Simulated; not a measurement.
## Simulated STM of Hf2NOS MXene, 3 layers, AB

Aim: Tersoff-Hamann images and vacuum spectra of Hf2NOS MXene, 3 layers, AB.

Program: an electronic-structure code. Level of theory: plane-wave DFT, PBE-D3(BJ), built-in PAW, in the first sound run; inputs show where later runs differ. Results are calculated unless marked as measured.

### Step 1. The starting structure

The cell holds 15 atoms: 3 S, 6 Hf, 3 N and 3 O. Cell: a = 3.217 Å, b = 3.217 Å, c = 76.610 Å, α = 90.0°, β = 90.0°, γ = 120.0°. Vacuum lies along c.

### Step 2. Relaxation

The starting cell is a guess, so the in-plane lattice and the atoms are relaxed first, with the slab cut off from its images along the normal.

Input file input.yaml:

```yaml
crystal:
  lattice:
    - [3.2175, 0.0, 0.0]
    - [-1.60875, 2.7864367367, 0.0]
    - [0.0, 0.0, 76.6095781403]
  atoms:
    - { symbol: S, position: [0.3333333333, 0.6666666667, 0.351131029] }
    - { symbol: Hf, position: [0.6666666667, 0.3333333333, 0.375340599], spin: 1.0 }
    - { symbol: "N", position: [0.0, 0.0, 0.3919121532] }
    - { symbol: Hf, position: [0.3333333333, 0.6666666667, 0.4084837074], spin: 1.0 }
    - { symbol: O, position: [0.6666666667, 0.3333333333, 0.42470572] }
    - { symbol: S, position: [0.6666666667, 0.3333333333, 0.4632126544] }
    - { symbol: Hf, position: [0.0, 0.0, 0.4874222245], spin: -1.0 }
    - { symbol: "N", position: [0.3333333333, 0.6666666667, 0.5039937787] }
    - { symbol: Hf, position: [0.6666666667, 0.3333333333, 0.520565333], spin: -1.0 }
    - { symbol: O, position: [0.0, 0.0, 0.5367873456] }
    - { symbol: S, position: [0.3333333333, 0.6666666667, 0.57529428] }
    - { symbol: Hf, position: [0.6666666667, 0.3333333333, 0.59950385], spin: 1.0 }
    - { symbol: "N", position: [0.0, 0.0, 0.6160754042] }
    - { symbol: Hf, position: [0.3333333333, 0.6666666667, 0.6326469584], spin: 1.0 }
    - { symbol: O, position: [0.6666666667, 0.3333333333, 0.648868971] }
  periodic: [true, true, false]
magnetization:
  spin_polarized: true
kpoints:
  mp_grid: { grid: [10, 10, 1] }
hamiltonian:
  xc: pbe
  dispersion: d3bj
scf:
  occupations: { method: fermi_dirac, width: 0.05 }
  convergence: { dr2_threshold: 1.0e-09 }
relax:
  f_tol: 0.015
  max_steps: 90
  cell: {}
output:
  write_potential: true
  write_density: true
  volumetric_format: npy
```

The run is started by

```console
$ dft run input.yaml --threads 4 --pin off --max-ram 12288MiB --backend cpu --events-out ev --progress --plain --runs-dir out
```

Numbers of over 12 decimals in the logs are rounded to 6 here.

The program printed:

```text
Warning: relax.cell: scf.convergence.dr2_threshold = 1e-9 eV is looser than the 1.39344543318e-10 eV advised for a relaxation that steers and ends on the stress (1e-10 eV for each atom of the cell: 15, times the square of relax.cell.stress_2d_tol = 0.05 N/m over 32.8 Å (the atoms' height at the walk's start and 5 Å past either face), 1.524e-2 GPa, over a crystal's default 0.05). What an SCF threshold leaves in a stress goes as its square root, and in the free energy as the threshold itself, and one threshold admits the most on a small cell: [figures from the program's tests cut] Set scf.convergence.dr2_threshold to 1.39344543318e-10 eV or tighter. [rest of the remark cut]
Engine: dft, x86_64-unknown-linux-gnu
Pseudopotentials: kind: paw
Pseudopotential: S, paw, valence charge 6, recommended cutoff 420 eV (normal), S.paw
Pseudopotential: Hf, paw, valence charge 26, recommended cutoff 420 eV (normal), Hf.paw
Pseudopotential: N, paw, valence charge 5, recommended cutoff 420 eV (normal), N.paw
Pseudopotential: O, paw, valence charge 6, recommended cutoff 420 eV (normal), O.paw
Functional definition: PBE
  parameter kappa = 0.804
  parameter beta = 0.066725
  exchange = pbe_x(kappa = kappa, mu = beta*pi^2/3)
  correlation = pbe_c(beta = beta)
Crystal: 15 atoms, lattice volume = 686.832 Å³
Basis set: ecut = 420 eV, 13673 PW (Γ), exchange–correlation on 48×48×1080 points (8 copies of the dense FFT grid, shifted against one another)
Bands: 128, of which v1, the nominal top of the filled ones, is band 104 counted from 1 (103 counted from 0)
Symmetry: 6 space group operations
Space group: P3m1 (ITA 156), of the structure as read, at distance tolerance 8.8e-5 Å
Magnetic group: BNS 156.49 (UNI 1279), of the structure as read, at distance tolerance 8.8e-5 Å
k-points: 14 of 100 (time reversal used)
Non-local potential: S, projectors of the file, l = 0: 2, l = 1: 2, l = 2: 2
Non-local potential: Hf, projectors of the file, l = 0: 3, l = 1: 2, l = 2: 2, l = 3: 3
Non-local potential: N, projectors of the file, l = 0: 2, l = 1: 2, l = 2: 1
Non-local potential: O, projectors of the file, l = 0: 2, l = 1: 2, l = 2: 1
PAW form: soft (Blöchl's): semilocal exchange-correlation on the pseudo side does not see the compensation charge
PAW one-centre angular grid: S, 110 points (default); XC on 64 Gauss nodes
PAW one-centre angular grid: Hf, 590 points (default); XC on 64 Gauss nodes
PAW one-centre angular grid: N, 110 points (default); XC on 64 Gauss nodes
PAW one-centre angular grid: O, 110 points (default); XC on 64 Gauss nodes
Initial density: superposition of atomic densities (neutral atoms: chi_scale 0, normalization atom)
Starting moments: Σ|m| = 6 μB on 6 of 15 sites
Initial wavefunctions: pseudopotential atomic-orbital guess
Functional: x = pbe(κ = 0.804, μ = 0.219515), c = pbe(β = 0.066725)
SCF iter   1: F=—  HF=-99923.326436 eV  |F-HF|=—  |Δ(HF+E_count)|=         —  Δρ=3.70e-2 (↑3.70e-2 ↓3.65e-2)  dr2=4.65e1  dr2_m=4.49e-1  M=0.497 μB ∫|m|=1.940 μB  β_m=0.30  ethr=3.10e-3  ⟨swp⟩=10.8  Hψ=20944  notcnv=0  defer=155
Mixer restart at iter 1: flushing history
preconditioner: auto → LDOS  [metal: Δε(μ)=0.032 eV  Ē_g=16.881 eV  σ=0.050 eV  W_gap=0.16  n_scr=54 (ndim 8)  ℏωp=19.8 eV  f_vac=0.664  D(μ)=4.72/eV (n_scr^D=26)]
spin=Collinear: LDOS preconditioning applied to the charge; magnetization (m = ρ↑ − ρ↓) channel mixes plain (no charge-response kernel on spin).
SCF iter   2: F=—  HF=-99914.272984 eV  |F-HF|=—  |Δ(HF+E_count)|=    9.05e0  Δρ=1.71e-2 (↑1.71e-2 ↓1.64e-2)  dr2=9.98e0  dr2_m=2.56e-1  M=0.383 μB ∫|m|=1.645 μB  β_m=0.41  ethr=3.10e-3  ⟨swp⟩=4.0  Hψ=8674  notcnv=0  defer=428
SCF iter   3: F=—  HF=-99912.471049 eV  |F-HF|=—  |Δ(HF+E_count)|=    1.80e0  Δρ=6.62e-3 (↑6.62e-3 ↓6.37e-3)  dr2=8.33e-1  dr2_m=6.95e-2  M=0.223 μB ∫|m|=1.129 μB  β_m=0.59  ethr=3.10e-3  ⟨swp⟩=3.1  Hψ=6525  notcnv=0  defer=440
SCF iter   4: F=—  HF=-99912.713777 eV  |F-HF|=—  |Δ(HF+E_count)|=   2.43e-1  Δρ=2.41e-3 (↑2.41e-3 ↓2.03e-3)  dr2=7.40e-2  dr2_m=1.26e-2  M=0.116 μB ∫|m|=0.591 μB  β_m=0.71  ethr=4.02e-4  ⟨swp⟩=3.4  Hψ=7904  notcnv=0  defer=439
SCF iter   5: F=—  HF=-99912.778553 eV  |F-HF|=—  |Δ(HF+E_count)|=         —  Δρ=8.98e-4 (↑8.43e-4 ↓8.98e-4)  dr2=1.01e-2  dr2_m=3.44e-3  M=0.026 μB ∫|m|=0.197 μB  β_m=0.71  ethr=3.58e-5  ⟨swp⟩=3.4  Hψ=8558  notcnv=0  defer=439
SCF iter   6: F=—  HF=-99912.779242 eV  |F-HF|=—  |Δ(HF+E_count)|=   6.89e-4  Δρ=3.79e-4 (↑3.34e-4 ↓3.79e-4)  dr2=1.57e-3  dr2_m=6.16e-4  M=0.010 μB ∫|m|=0.086 μB  β_m=0.64  ethr=4.88e-6  ⟨swp⟩=3.6  Hψ=8680  notcnv=0  defer=438
SCF iter   7: F=—  HF=-99912.778717 eV  |F-HF|=—  |Δ(HF+E_count)|=   5.25e-4  Δρ=2.58e-4 (↑2.58e-4 ↓2.45e-4)  dr2=2.40e-4  dr2_m=3.53e-4  M=0.008 μB ∫|m|=0.066 μB  β_m=0.78  ethr=7.56e-7  ⟨swp⟩=3.7  Hψ=8778  notcnv=0  defer=427
SCF iter   8: F=—  HF=-99912.779256 eV  |F-HF|=—  |Δ(HF+E_count)|=   5.40e-4  Δρ=8.75e-5 (↑7.23e-5 ↓8.75e-5)  dr2=1.16e-4  dr2_m=2.78e-5  M=0.002 μB ∫|m|=0.018 μB  β_m=0.72  ethr=1.16e-7  ⟨swp⟩=3.4  Hψ=8776  notcnv=0  defer=424
SCF iter   9: F=—  HF=-99912.779277 eV  |F-HF|=—  |Δ(HF+E_count)|=   2.00e-5  Δρ=2.97e-5 (↑2.97e-5 ↓2.10e-5)  dr2=1.59e-5  dr2_m=2.16e-6  M=0.000 μB ∫|m|=0.004 μB  β_m=0.68  ethr=5.60e-8  ⟨swp⟩=3.2  Hψ=7616  notcnv=0  defer=424
SCF iter  10: F=—  HF=-99912.779257 eV  |F-HF|=—  |Δ(HF+E_count)|=   1.94e-5  Δρ=1.24e-5 (↑1.24e-5 ↓1.19e-5)  dr2=3.00e-6  dr2_m=6.26e-7  M=0.000 μB ∫|m|=0.002 μB  β_m=0.82  ethr=7.69e-9  ⟨swp⟩=3.5  Hψ=8717  notcnv=0  defer=424
SCF iter  11: F=—  HF=-99912.779259 eV  |F-HF|=—  |Δ(HF+E_count)|=   1.80e-6  Δρ=4.83e-6 (↑4.83e-6 ↓4.58e-6)  dr2=7.91e-7  dr2_m=2.33e-8  M=0.000 μB ∫|m|=0.000 μB  β_m=0.67  ethr=1.45e-9  ⟨swp⟩=3.4  Hψ=8814  notcnv=0  defer=424
SCF iter  12: F=—  HF=-99912.779259 eV  |F-HF|=—  |Δ(HF+E_count)|=   1.56e-7  Δρ=1.14e-6 (↑1.14e-6 ↓1.06e-6)  dr2=3.16e-8  dr2_m=3.78e-9  M=-0.000 μB ∫|m|=0.000 μB  β_m=0.63  ethr=3.82e-10  ⟨swp⟩=3.3  Hψ=8556  notcnv=0  defer=424
SCF iter  13: F=—  HF=-99912.779259 eV  |F-HF|=—  |Δ(HF+E_count)|=   2.65e-8  Δρ=5.38e-7 (↑5.38e-7 ↓5.09e-7)  dr2=3.27e-9  dr2_m=1.36e-9  M=-0.000 μB ∫|m|=0.000 μB  β_m=0.82  ethr=1.53e-11  ⟨swp⟩=3.6  Hψ=8933  notcnv=0  defer=424
SCF iter  14: F=-99912.779259 eV  HF=-99912.779259 eV  |F-HF|=1.89e-10  |Δ(HF+E_count)|=   2.49e-8  Δρ=1.47e-7 (↑1.31e-7 ↓1.47e-7)  dr2=3.52e-10  dr2_m=7.58e-11  M=-0.000 μB ∫|m|=0.000 μB  ethr=1.00e-12  ⟨swp⟩=10.6  Hψ=36889  notcnv=0
[...]
SCF iter   5: F=—  HF=-99915.585497 eV  |F-HF|=—  |Δ(HF+E_count)|=   1.02e-5  Δρ=5.07e-7 (↑5.06e-7 ↓5.07e-7)  dr2=8.87e-9  dr2_m=1.88e-13  M=-0.000 μB ∫|m|=0.000 μB  β_m=0.75  ethr=9.00e-12  ⟨swp⟩=2.7  Hψ=6834  notcnv=0
SCF iter   6: F=—  HF=-99915.585503 eV  |F-HF|=—  |Δ(HF+E_count)|=   5.82e-6  Δρ=1.73e-7 (↑1.72e-7 ↓1.73e-7)  dr2=1.29e-9  dr2_m=2.76e-14  M=-0.000 μB ∫|m|=0.000 μB  β_m=0.83  ethr=4.29e-12  ⟨swp⟩=3.2  Hψ=6199  notcnv=0
iter 7 met the thresholds in force, and the SCF goes on: an eigenvalue changes by 0.09 meV, over its tolerance of 0.05 meV (output.eigenvalues, Limitations)
SCF iter   7: F=-99915.585503 eV  HF=-99915.585503 eV  |F-HF|=4.00e-8  |Δ(HF+E_count)|=   6.73e-8  Δρ=6.75e-8 (↑6.74e-8 ↓6.75e-8)  dr2=2.38e-10  dr2_m=1.04e-14  M=-0.000 μB ∫|m|=0.000 μB  β_m=0.91  ethr=1.00e-12  ⟨swp⟩=21.8  Hψ=39584  notcnv=0
SCF iter   8: F=-99915.585503 eV  HF=-99915.585503 eV  |F-HF|=7.01e-9  |Δ(HF+E_count)|=   3.44e-8  Δρ=3.35e-8 (↑3.35e-8 ↓3.35e-8)  dr2=5.41e-11  dr2_m=1.53e-15  M=-0.000 μB ∫|m|=0.000 μB  ethr=1.00e-12  ⟨swp⟩=8.4  Hψ=24016  notcnv=0
the starting moments were not kept: the SCF closed with an absolute magnetisation of 1.1e-7 μB, where they sum to 6 μB in size (6 sites). That is at most 0.1 of that sum. Measured as dr2_m measures the in/out step, that magnetisation stands 5.1e-16 eV from none, at or under the dr2_threshold of 1.0e-9 eV: it is no larger than a step whose dr2_m would equal this threshold.
SCF 15 converged in 8 iterations: F = -99915.585503 eV  dr2 = 5.41e-11
relax step  15: F+E_penalty+E_count = -99915.58550314 eV  Δ(F+E_penalty+E_count) = -4.676e-4 eV  max|allowed force component| = 1.587e-3 eV/Å  Δτ_max = 0.0000 Å  P = +0.001 N/m  Ω = 718.294 Å³  fix = [c, alpha, beta]  reactions: c +0.000 N/m  stress off target by 1.04e-3 N/m on what of the cell is left free  SCF on the basis re-selected at this cell (its energy is not comparable with the rows above)  (8 SCF iters)
basis re-selected at this cell: Δ(F+E_penalty+E_count) = -4.676e-4 eV, ΔP = +0.004 N/m vs the last step (what re-selecting the basis moved, of the pressure what is left beyond the Pulay correction that the steps carried, after the strain that the cell walked since its last selection, with what the two solves' SCF thresholds leave and, on support functions, any second-order correction that the steps lacked; it is no m [...]
WARN: The output density's exchange-correlation potential varies sharply where the density is thin. Do not read a vacuum level from v_tot or v_xc, or from such a field of the output density. On a cell that repeats whose density bears no net charge and no dipole along the vacuum's axis use v_es (v_loc + v_h of the components); under efield.dipole_correction with no amplitude use v_es + v_field, which holds any externa [...]
SCF converged after 8 iterations
an eigenvalue changed by more than its tolerance at an iteration that met the thresholds in force, so the SCF went on 1 time: the last check found none over its tolerance
Magnetization: -0.0000 μB (103.5000 up, 103.5000 down)
Absolute magnetization: 0.0000 μB (∫|ρ↑−ρ↓|, with the PAW one-centre terms)
Spin contamination: 0.0000 ħ² per cell (⟨S²⟩ above its minimum at these occupations)
Per-site moments (μB) at R_I (Å): [(-1.23842413010039e-9, 1.021340), (-3.679279831569069e-10, 0.960999), (3.769558600060317e-9, 0.945957), (-1.9336024953544743e-9, 0.872240), (3.081733333845867e-9, 0.872240), (1.965547516847147e-9, 1.021437), (-4.9323678619580014e-9, 0.960092), (9.112072433688782e-9, 0.946797), (-3.2213215997546122e-9, 0.869708), (3.3843767038567433e-9, 0.869708), (-3.3205486112083774e-11, 1.021919), (2.675071742439938e-9, 0.959550), (-9.001252653806278e-9, 0.944542), (3.7003687332352023e-9, 0.876556), (-4.851733700174413e-9, 0.876556)]
Free energy (F): -99915.585503 eV
Harris-Foulkes:  -99915.585503 eV  (|F-HF|=7.01e-9)
Internal energy: -99915.559851 eV  (E = F + TS)
E sigma→0 (E₀):  -99915.572677 eV
Entropy (-TS):   -0.025653 eV (-1.710 meV/atom)
Fermi energy:    -4.920758 eV
--- Per-component energies (eV) ---
  E_band       = -4509.890633
  E_kinetic    = 3779.045559
  E_local      = -4718261.827621  (includes V_loc(G=0)·N_el)
  E_nonlocal   = -7095.901153
  E_hartree    = 2355540.760158
  E_xc         = -2498.085672
  E_vxc        = -2378.151988  (∫ρ·V_xc dr)
  E_paw        = -44220.177585  (= ΣΔE_a)
  E_vpaw       = 8365.415675  (= ΣTr[D̂ρ^β])
  E_aug_tail   = 0.007627  (compensation charges beyond the density's cutoff)
  E_ewald      = 2312844.847297
  E_disp       = -4.228461  (pairwise vdW)
  E_smearing   = -0.025653  (= −TS)
  E_closure    = -0.000000  (closes the sum)
  Σ components = -99915.585503   (vs F -99915.585503, Δ=0.00e0)
--- Forces (eV/Å), atoms counted from 1 ---
  atom   1  S      0.00000000     0.00000000     0.00036011
  atom   2  Hf    -0.00000000     0.00000000     0.00090463
  atom   3  N      0.00000000    -0.00000000     0.00065879
  atom   4  Hf     0.00000000    -0.00000000    -0.00017830
  atom   5  O      0.00000000    -0.00000000    -0.00062727
  atom   6  S      0.00000000     0.00000000     0.00024310
  atom   7  Hf    -0.00000000     0.00000000     0.00024792
  atom   8  N      0.00000000    -0.00000000     0.00059797
  atom   9  Hf     0.00000000    -0.00000000    -0.00006135
  atom  10  O      0.00000000    -0.00000000    -0.00069145
  atom  11  S      0.00000000     0.00000000    -0.00064299
  atom  12  Hf     0.00000000    -0.00000000     0.00008942
  atom  13  N      0.00000000    -0.00000000    -0.00033535
  atom  14  Hf     0.00000000    -0.00000000     0.00102121
  atom  15  O      0.00000000    -0.00000000    -0.00158654
  max |Σ_I F_I| component: 1.10e-7 eV/Å
--- 2D stress c σ (N/m, compression-positive) ---
        0.001041       0.000000      -0.000000
        0.000000       0.001041      -0.000000
       -0.000000      -0.000000       0.000000
  P = ½ c Tr σ = 0.0010 N/m
--- Band table (eV; the first three rows and the last of 28) ---
  k-point 0 ↑: bands = [... 100 lower, -6.0114, -6.0114, -4.2590, -4.2467, -4.2365, -4.2365, -4.2277, -4.1989, ... 20 higher]
  k-point 1 ↑: bands = [... 100 lower, -6.2819, -6.2293, -4.5760, -4.5469, -4.5267, -3.8734, -3.8569, -3.8314, ... 20 higher]
  k-point 2 ↑: bands = [... 100 lower, -6.5812, -6.5182, -5.1501, -5.1106, -5.0497, -3.3713, -3.3360, -3.3034, ... 20 higher]
  k-point 13 ↓: bands = [... 100 lower, -7.9544, -7.8737, -3.8974, -3.8793, -3.8307, -3.5372, -3.4893, -3.4451, ... 20 higher]
  the weakly bound empty levels are not read free of the cell's end (no_gap_told)
--- Relaxed structure (13 steps of the walk, 11 accepted, 2 SCFs on fresh bases) ---
  F+E_penalty+E_count = -99915.58550314 eV   max|allowed force component| = 1.587e-3 eV/Å   (the final SCF, on the basis selected at the relaxed cell)
  cell:  # Å, volume = 718.2942 Å³
    - [3.290367, 0, 0]
    - [-1.645183, 2.849541, 0]
    - [0, 0, 76.6095781403]
  atoms:
    - { symbol: S, position: [0.333333, 0.666667, 0.359417] }
    - { symbol: Hf, position: [0.666667, 0.333333, 0.380145] }
    - { symbol: N, position: [2.3111418785376823e-18, -1.8503717076816706e-17, 0.397748] }
    - { symbol: Hf, position: [0.333333, 0.666667, 0.414515] }
    - { symbol: O, position: [0.666667, 0.333333, 0.426637] }
    - { symbol: S, position: [0.666667, 0.333333, 0.468221] }
    - { symbol: Hf, position: [-1.2860578814841539e-17, -1.8503717076819732e-17, 0.488953] }
    - { symbol: N, position: [0.333333, 0.666667, 0.506507] }
    - { symbol: Hf, position: [0.666667, 0.333333, 0.523322] }
    - { symbol: O, position: [-2.3641437253346393e-17, -1.8503717076818188e-17, 0.535260] }
    - { symbol: S, position: [0.333333, 0.666667, 0.570764] }
    - { symbol: Hf, position: [0.666667, 0.333333, 0.591520] }
    - { symbol: N, position: [-4.30392600622522e-17, -1.850371707681671e-17, 0.609044] }
    - { symbol: Hf, position: [0.333333, 0.666667, 0.625732] }
    - { symbol: O, position: [0.666667, 0.333333, 0.638161] }
```

Wall time 26 min (4 threads of Intel Xeon Platinum 8259CL at 2.50GHz (Skylake/Cascade Lake), shared host); peak memory 3.6 GiB; 1.6 h of CPU time.

Step by step:

| step | energy less that of the first step (eV) | largest force component (eV/Å) | volume (Å³) |
| --- | --- | --- | --- |
| 1 | 0.0000 | 4.0445 | 686.83 |
| 2 | -2.4268 | 1.7309 | 699.16 |
| 3 | -2.3377 | 1.1587 | 740.49 |
| 4 | -2.7014 | 0.2313 | 714.79 |
| 5 | -2.7226 | 0.1046 | 716.67 |
| 6 | -2.7505 | 0.0381 | 716.54 |
| 7 | -2.7734 | 0.0893 | 716.44 |
| 8 | -2.7776 | 0.0923 | 717.23 |
| 9 | -2.7790 | 0.0477 | 717.42 |
| 10 | -2.7792 | 0.0243 | 717.47 |
| 11 | -2.7793 | 0.0010 | 717.49 |
| 12* | -2.8061 | 0.0046 | 717.49 |
| 13 | -2.8052 | 0.0172 | 718.92 |
| 14 | -2.8058 | 0.0016 | 718.29 |
| 15* | -2.8062 | 0.0016 | 718.29 |

Relaxation steps marked * repeat the geometry before them on a plane-wave basis chosen anew for their cell, so energy and pressure can jump there. Relaxation steps 3, 13 were tried and not accepted.

Forces are held to the 6 operations that the run works with; a distortion that breaks them can't arise in this run.

```csv
cell as run,before,after,change
a (Å),3.217,3.290,+2.3 %
b (Å),3.217,3.290,+2.3 %
```

The atoms that moved most (Å, along periodic axes as changes of fractional coordinates times the final cell, across vacuum about the mean position):

| atom | dx | dy | dz | length |
| --- | --- | --- | --- | --- |
| O15 | 0.000 | 0.000 | -0.820 | 0.820 |
| S1 | 0.000 | 0.000 | 0.635 | 0.635 |
| Hf12 | 0.000 | 0.000 | -0.612 | 0.612 |
| N13 | 0.000 | 0.000 | -0.539 | 0.539 |
| Hf14 | 0.000 | 0.000 | -0.530 | 0.530 |
| Hf4 | 0.000 | 0.000 | 0.462 | 0.462 |
| N3 | 0.000 | 0.000 | 0.447 | 0.447 |
| S6 | 0.000 | 0.000 | 0.384 | 0.384 |

This step gave:

```
energy at zero smearing : -99915.5727 eV
```

The lattice constant a goes from 3.217 to 3.290 Å.

(Part 1 of 3 ends here.)

[Logs are printed without paths, hosts, clocks, repeated set-up lines and the standing remarks that a program may print on its own settings, such as how far it seeks lower states.]

[Hosts, paths, dates, database ids (printed as entryN), source tags and the programs' standing remarks are cut or masked in the printed files.]
